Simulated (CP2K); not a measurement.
# Near-edge X-ray absorption of thiirane by TDDFT

Wanted: line positions and strengths at the S L₂,₃ and C K edges of thiirane.

Method: linear-response TDDFT with core-valence separation, all-electron GAPW, in CP2K 2026.2.

## 1. The structure

Bond lengths: C1–C2 1.496 Å, C1–S3 1.725 Å, C2–S3 1.725 Å, C1–H4 1.083 Å, C1–H5 1.083 Å, C2–H6 1.083 Å, C2–H7 1.083 Å. Angles: C1–C2–S3 64.3°, C1–C2–H6 118.4°, C1–C2–H7 118.4°, S3–C2–H6 115.7°, S3–C2–H7 115.7°, H6–C2–H7 114.8°, C2–C1–S3 64.3°, C2–C1–H4 118.4°, C2–C1–H5 118.4°, S3–C1–H4 115.7°, S3–C1–H5 115.7°, H4–C1–H5 114.8°, C1–S3–C2 51.4°.

## 2. Geometry

The start structure is a rough guess, built from the bonding pattern.

File run.inp:

```
&GLOBAL
  PROJECT mol
  RUN_TYPE GEO_OPT
  PRINT_LEVEL LOW
&END GLOBAL
&MOTION
  &GEO_OPT
    OPTIMIZER BFGS
    MAX_ITER 60
    MAX_FORCE 6.0E-4
    MAX_DR 6.0E-3
    RMS_DR 3.0E-3
  &END GEO_OPT
&END MOTION
&FORCE_EVAL
  &DFT
    BASIS_SET_FILE_NAME BASIS_MOLOPT_UZH
    POTENTIAL_FILE_NAME POTENTIAL_UZH
    CHARGE 0
    &MGRID
      CUTOFF 320
      REL_CUTOFF 40
    &END MGRID
    &SCF
      EPS_SCF 1.0E-6
      MAX_SCF 60
    &END SCF
    &XC
      &XC_FUNCTIONAL PBE
      &END XC_FUNCTIONAL
    &END XC
  &END DFT
  &SUBSYS
    &CELL
      ABC 10 10 10
      PERIODIC XYZ
    &END CELL
    &TOPOLOGY
      &CENTER_COORDINATES
      &END CENTER_COORDINATES
    &END TOPOLOGY
    &COORD
      C     0.748100   -0.059600   -0.028900
      C    -0.747600   -0.036000   -0.062300
      S    -0.006000    1.076700    1.027900
      H     1.239600   -0.894900    0.453500
      H     1.289000    0.364500   -0.865400
      H    -1.236900    0.404400   -0.921800
      H    -1.286200   -0.855100    0.397000
    &END COORD
    &KIND C
      BASIS_SET TZV2P-MOLOPT-PBE-GTH-q4
      POTENTIAL GTH-PBE-q4
    &END KIND
    &KIND S
      BASIS_SET TZV2P-MOLOPT-PBE-GTH-q6
      POTENTIAL GTH-PBE-q6
    &END KIND
    &KIND H
      BASIS_SET TZV2P-MOLOPT-PBE-GTH-q1
      POTENTIAL GTH-PBE-q1
    &END KIND
  &END SUBSYS
&END FORCE_EVAL
```

Launch:

```bash
> OMP_NUM_THREADS=2 cp2k.psmp -i run.inp -o run.out
```

Numbers of over 12 decimals in the logs are rounded to 6 here.

What it wrote:

```text
 [... set-up and first SCF ...]
    14 DIIS/Diag.  0.22E-06    0.4     0.00000024       -23.9277839865 -1.78E-12
  *** SCF run converged in    14 steps ***
  Electronic density on regular grids:        -17.9999999999        0.0000000001
  Core density on regular grids:               17.9999999984       -0.0000000016
  Total charge density on r-space grids:       -0.0000000015
  Total charge density g-space grids:          -0.0000000015
  Overlap energy of the core charge distribution:               1.61028e-06
[...]
Total charge density on r-space grids:       -0.0000000016
  Total charge density g-space grids:          -0.0000000016
  Overlap energy of the core charge distribution:               1.29133e-06
  Self energy of the core charge distribution:                -56.461581
  Core Hamiltonian energy:                                     15.676754
  Hartree energy:                                              23.992443
  Exchange-correlation energy:                                 -7.141775
  Total energy:                                               -23.934158
 ENERGY| Total FORCE_EVAL ( QS ) energy [hartree]            -23.934158
```

It took 34 s on 2 threads of Arm Neoverse V1, shared host; peak memory 0.58 GiB.

The optimisation converged. Bond lengths (Å): C1–C2 1.490, C1–S3 1.821, C2–S3 1.820, C–H 1.091.

## 3. S L₂,₃ edge, PBEh(45%), aug-cc-pVTZ

One atom of each bonding pattern is excited: S3 (bonded to 2 C).

File run.inp:

```
&GLOBAL
  PROJECT mol
  RUN_TYPE ENERGY
  PRINT_LEVEL LOW
&END GLOBAL
&FORCE_EVAL
  &DFT
    BASIS_SET_FILE_NAME EMSL_BASIS_SETS
    POTENTIAL_FILE_NAME POTENTIAL
    AUTO_BASIS RI_XAS MEDIUM
    CHARGE 0
    &MGRID
      CUTOFF 300
      REL_CUTOFF 50
      NGRIDS 5
    &END MGRID
    &QS
      METHOD GAPW
    &END QS
    &POISSON
      PERIODIC NONE
      PSOLVER WAVELET
    &END POISSON
    &SCF
      SCF_GUESS ATOMIC
      EPS_SCF 1.0E-07
      MAX_SCF 60
    &END SCF
    &RELATIVISTIC
      METHOD ZORA
      ZORA_TYPE MP
      TRANSFORMATION ATOM
    &END RELATIVISTIC
    &XC
      &XC_FUNCTIONAL
        &HYB_GGA_XC_PBEH
          _BETA 0.45
        &END HYB_GGA_XC_PBEH
      &END XC_FUNCTIONAL
      &HF
        FRACTION 0.45
        &MEMORY
          MAX_MEMORY 3000
        &END MEMORY
      &END HF
    &END XC
    &XAS_TDP
      &DONOR_STATES
        DEFINE_EXCITED BY_INDEX
        ATOM_LIST 3
        STATE_TYPES 2p
        N_SEARCH 7
        LOCALIZE
      &END DONOR_STATES
      TAMM_DANCOFF T
      N_EXCITED 16
      EXCITATIONS RCS_SINGLET
      EXCITATIONS RCS_TRIPLET
      SOC
      GRID S 150 200
      &KERNEL
        RI_REGION 3
        &XC_FUNCTIONAL
          &HYB_GGA_XC_PBEH
            _BETA 0.45
          &END HYB_GGA_XC_PBEH
        &END XC_FUNCTIONAL
        &EXACT_EXCHANGE
          FRACTION 0.45
        &END EXACT_EXCHANGE
      &END KERNEL
    &END XAS_TDP
    &LOCALIZE
    &END LOCALIZE
  &END DFT
  &SUBSYS
    &CELL
      ABC 11 11 11
      PERIODIC NONE
    &END CELL
    &TOPOLOGY
      &CENTER_COORDINATES
      &END CENTER_COORDINATES
    &END TOPOLOGY
    &COORD
      C     0.744463   -0.068392   -0.037361
      C    -0.744520   -0.042173   -0.067834
      S    -0.003549    1.146773    1.094734
      H     1.234354   -0.915281    0.444315
      H     1.283370    0.354729   -0.885903
      H    -1.232278    0.397378   -0.938758
      H    -1.281841   -0.873034    0.390807
    &END COORD
    &KIND C
      BASIS_SET aug-cc-pVTZ
      POTENTIAL ALL
    &END KIND
    &KIND S
      BASIS_SET aug-cc-pVTZ
      POTENTIAL ALL
    &END KIND
    &KIND H
      BASIS_SET aug-cc-pVTZ
      POTENTIAL ALL
    &END KIND
  &END SUBSYS
&END FORCE_EVAL
```

What it wrote:

```text
[banner, memory and clock lines left out]
 [... set-up lines ...]
 [... banner ...]
 TOTAL NUMBERS AND MAXIMUM NUMBERS
  Total number of            - Atomic kinds:                                   3
                             - Atoms:                                          7
                             - Shell sets:                                    75
                             - Shells:                                        80
                             - Primitive Cartesian functions:                119
                             - Cartesian basis functions:                    269
                             - Spherical basis functions:                    234
  Maximum angular momentum of the orbital basis functions:                     3
 SCF PARAMETERS         Density guess:                                    ATOMIC
                        max_scf:                                              60
                        max_scf_history:                                       0
                        max_diis:                                              4
                        eps_scf:                                        1.00E-07
                        eps_scf_history:                                0.00E+00
                        eps_diis:                                       1.00E-01
                        eps_eigval:                                     1.00E-05
                        level_shift [a.u.]:                             0.000000
                        Mixing method:                           DIRECT_P_MIXING
                        No outer SCF
 Extrapolation method: initial_guess
 Number of electrons:                                                         32
 Number of occupied orbitals:                                                 16
 Number of molecular orbitals:                                                16
 Number of orbital functions:                                                234
 Number of independent orbital functions:                                    234
 SCF WAVEFUNCTION OPTIMIZATION
  Step     Update method      Time    Convergence         Total energy    Change
     1 P_Mix/Diag. 0.40E+00   25.2     0.63538081      -478.8547512866 -4.79E+02
     2 P_Mix/Diag. 0.40E+00    3.1     0.36442619      -478.4799511036  3.75E-01
     3 P_Mix/Diag. 0.40E+00    3.1     0.21091817      -478.3227082225  1.57E-01
     4 P_Mix/Diag. 0.40E+00    3.0     0.12297383      -478.2535531147  6.92E-02
     5 P_Mix/Diag. 0.40E+00    3.1     0.07376591      -478.2213732722  3.22E-02
     6 DIIS/Diag.  0.34E-02    3.0     0.04116841      -478.2055081823  1.59E-02
     7 DIIS/Diag.  0.37E-03    3.0     0.00081997      -478.1868008095  1.87E-02
     8 DIIS/Diag.  0.13E-03    3.0     0.00029400      -478.1868012780 -4.69E-07
     9 DIIS/Diag.  0.16E-03    3.1     0.00026627      -478.1868012479  3.01E-08
    10 DIIS/Diag.  0.17E-04    3.0     0.00001219      -478.1868013135 -6.56E-08
    11 DIIS/Diag.  0.43E-05    3.0     0.00000222      -478.1868013146 -1.05E-09
    12 DIIS/Diag.  0.16E-05    3.0     0.00000073      -478.1868013146 -3.22E-11
    13 DIIS/Diag.  0.52E-06    3.0     0.00000032      -478.1868013146 -4.38E-12
    14 DIIS/Diag.  0.22E-06    3.0     0.00000016      -478.1868013146 -1.19E-12
    15 DIIS/Diag.  0.45E-07    3.0     0.00000005      -478.1868013146 -5.68E-14
  *** SCF run converged in    15 steps ***
  Electronic density on regular grids:        -20.0810304794       11.9189695206
  Core density on regular grids:               32.0000000000       -0.0000000000
  Hard and soft densities (Lebedev):         -136.3255450500     -124.4065754628
  Total Rho_soft + Rho1_hard - Rho1_soft      -32.0000000666
  Total charge density (r-space):              -0.0000000666
  Total Rho_soft + Rho0_soft (g-space):        -0.0000000986
  Overlap energy of the core charge distribution:               3.62002e-06
  Self energy of the core charge distribution:               -235.810881
  Core Hamiltonian energy:                                   -242.673637
  Hartree energy:                                              65.746357
  Exchange-correlation energy:                                 -5.103588
  Hartree-Fock Exchange energy:                               -16.574149
  GAPW| Exc from hard and soft atomic rho1:                   -16.183520
  GAPW| local Eh = 1 center integrals:                        -27.587386
  Total energy:                                              -478.186801
  !===========================================================================!
  !                              XAS TDP                                      !
  !    Starting TDDFPT driven X-rays absorption spectroscopy calculations     !
  !===========================================================================!
  # Create and initialize the XAS_TDP environment
 LOCALIZE| The spread relative to a set of orbitals is computed
 LOCALIZE| Orbitals to be localized: Those with index between          1 and        7
 LOCALIZE| Spread defined by the Berry phase operator
 LOCALIZE| Optimal unitary transformation generated by Jacobi algorithm
  XAS_TDP| Reference calculation: Restricted Closed-Shell Kohn-Sham
  XAS_TDP| Tamm-Dancoff Approximation (TDA): On
  XAS_TDP| Transition Dipole Representation: VELOCITY
  XAS_TDP| EPS_PGF_XAS: 1.0E-05 (= EPS_PGF_ORB)
  XAS_TDP| EPS_FILTER: 1.0E-10
  XAS_TDP| Radial Grid(s) Info: Kind,  na,  nr
                                   S, 150, 200
  XAS_TDP| RI Region's Radius:  3.00 Ang
  XAS_TDP| XC Kernel Functional(s) used for the kernel:
 [... set-up lines ...]
  XAS_TDP| Exact Exchange Kernel: Yes
  EXACT_EXCHANGE| Scale: 0.450
  EXACT_EXCHANGE| Potential : Coulomb
  EXACT_EXCHANGE| EPS_SCREENING: 1.0E-08
  XAS_TDP| Overlap matrix occupation:  1.00
  # Localizing core orbitals for better identification
    Spread Functional     sum_in -w_i ln(|z_in|^2)    sum_in w_i(1-|z_in|^2)
                          sum_in w_i(1-|z_in|^2)/n
    Initial Spread (Berry) :                 5.2822433177        4.9108302515
                                             0.7015471788
    Localization by iterative Jacobi rotation
    Localization  for spin   1 converged in   2328 iterations
    Spread Functional     sum_in -w_i ln(|z_in|^2)    sum_in w_i(1-|z_in|^2)
                          sum_in w_i(1-|z_in|^2)/n
    Total Spread (Berry) :                   1.0026850337        0.9999794881
                                             0.1428542126
  # Diagonalize localized MOs wrt the KS matrix in the subspace of each excited
    atom for better donor state identification.
  # Assign the relevant subset of the    7  lowest energy MOs to excited atoms
                    Associated    Associated        Distance to   MO spread (Ang^2)
  Spin  MO index    atom index     atom kind    MO center (Ang)   -w_i ln(|z_ij|^2)
     1         1             3             S          6.338E-06           3.547E-03
     1         4             3             S          1.946E-03           7.582E-02
     1         5             3             S          1.514E-03           6.833E-02
     1         6             3             S          1.469E-04           6.821E-02
     1         7             3             S          9.644E-05           6.798E-02
  # Integrating the xc kernel on the atomic grids ...
      Excited atom, natoms in RI_REGION:
                 3                    7
  # Computing the RI 3-center Coulomb integrals ...
  # Computing the RI 3-center Exchange integrals for batch    1(/   1) of 1 atoms of kind: S
  # Start of calculations for donor state of type 2p for atom   3 of kind S
    The following localized MO(s) have been associated with the donor state(s)
    based on the overlap with the components of a minimal STO basis:
                                             Spin   MO index     overlap(sum)
                                                1          5          1.43618
                                                1          6          1.42692
                                                1          7          1.03932
    The next best overlap for spin 1 is 0.00460 for MO with index    4
    Mulliken population analysis retricted to the associated MO(s) yields:
                                                  Spin  MO index     charge
                                                     1         5      1.016
                                                     1         6      1.007
                                                     1         7      1.001
    Calculations done:
    First singlet XAS excitation energy (eV):                162.384699
    First triplet XAS excitation energy (eV):                162.154118
    First SOC XAS excitation energy (eV):                    161.857399
  !===========================================================================!
  !     End of TDDFPT driven X-rays absorption spectroscopy calculations      !
  !===========================================================================!
 ENERGY| Total FORCE_EVAL ( QS ) energy [hartree]           -478.186801
```

Wall time 83 s (2 threads); peak memory 3 GiB.

234 basis functions. The leading line of an atom is its first one with 35 % of the strongest within 2.5 eV of its lowest line over the strength cut. The first lines with a strength over 0.0003, states within 0.01 eV together:

```csv
atom,energy (eV),states,"strength, one atom"
S3 (bonded to 2 C),162.01,1,0.0024
,162.13,1,0.0008
,162.43,1,0.0014
,162.66,2,0.0006
,163.18,3,0.0007
,163.25,1,0.0008
,163.32,1,0.0029
```

Broadened with Gaussians of full width 0.5 eV, alike atoms added (oscillator strength per eV; rows of zeros left out):

```csv
E (eV),sum
161.75,0.003
162.00,0.006
162.25,0.006
162.50,0.004
162.75,0.003
163.00,0.007
163.25,0.018
163.50,0.015
163.75,0.005
164.00,0.006
164.25,0.017
164.50,0.015
164.75,0.007
165.00,0.005
165.25,0.003
165.50,0.002
165.75,0.002
166.00,0.006
166.25,0.006
166.50,0.004
166.75,0.003
167.00,0.004
167.25,0.006
167.50,0.007
167.75,0.007
168.00,0.009
168.25,0.009
168.50,0.013
168.75,0.014
169.00,0.007
```

## 4. GW2X correction, S L₂,₃ edge

Changed: GW2X switched on. The orbitals of the earlier run with this functional and basis are copied in, so most of the SCF is skipped.

run.inp: that of step 3 with these lines changed.

```diff
@@ -24,3 +24,3 @@
     &SCF
-      SCF_GUESS ATOMIC
+      SCF_GUESS RESTART
       EPS_SCF 1.0E-07
@@ -71,2 +71,4 @@
       &END KERNEL
+      &GW2X
+      &END GW2X
     &END XAS_TDP
```

What it wrote:

```text
 [... SCF ...]
 Total energy:                                              -478.186801
 [...]
  # Start of calculations for donor state of type 2p for atom   3 of kind S
    The following localized MO(s) have been associated with the donor state(s)
    based on the overlap with the components of a minimal STO basis:
                                             Spin   MO index     overlap(sum)
                                                1          5          1.43618
                                                1          6          1.42692
                                                1          7          1.03932
    The next best overlap for spin 1 is 0.00460 for MO with index    4
    Mulliken population analysis retricted to the associated MO(s) yields:
                                                  Spin  MO index     charge
                                                     1         5      1.016
                                                     1         6      1.007
                                                     1         7      1.001
    - GW2X correction for donor MO with spin  1 and MO index    5:
                             iteration                convergence (eV)
                                     1                        0.656369
                                     2                        9.426331
                                     3                        1.215532
                                     4                        0.043255
[...]
Final GW2X shift for this donor MO (eV):   1.850410
    - GW2X correction for donor MO with spin  1 and MO index    6:
                             iteration                convergence (eV)
[...]
Final GW2X shift for this donor MO (eV):   1.854345
    - GW2X correction for donor MO with spin  1 and MO index    7:
                             iteration                convergence (eV)
[...]
5                        0.011104
                                     6                        0.000002
      Final GW2X shift for this donor MO (eV):   1.960182
    Calculations done:
    First singlet XAS excitation energy (eV):                164.235112
    First triplet XAS excitation energy (eV):                164.004564
    First SOC XAS excitation energy (eV):                    163.712828
    Ionization potentials for XPS (GW2X + SOC):              169.595601
                                                             168.498341
                                                             168.465770
  !===========================================================================!
  !     End of TDDFPT driven X-rays absorption spectroscopy calculations      !
  !===========================================================================!
 ENERGY| Total FORCE_EVAL ( QS ) energy [hartree]           -477.156986
```

Run time: 44 s. Hardware: 2 threads; peak memory 3.4 GiB.

The closing ENERGY line (-477.157 Ha) differs from the SCF total energy (-478.187 Ha); it is printed after the GW2X step and isn't used here.

The lowest line over the strength cut lies at 163.86 eV, against 162.01 eV (PBEh(45%), aug-cc-pVTZ).

Core ionisation energies at this level: S3 168.47/168.50/169.60 eV; the 2p½ level lies 1.11 eV above the 2p3/2 pair.

(Part 1 of 3 ends here.)

[Banner, clock and machine lines of the logs are left out without a mark of their own.]

[Logs are printed without paths, hosts, clocks, repeated set-up lines and the standing remarks that a program may print on its own settings, such as how far it seeks lower states.]

[Hosts, paths, dates, database ids (printed as entryN), source tags and the programs' standing remarks are cut or masked in the printed files.]
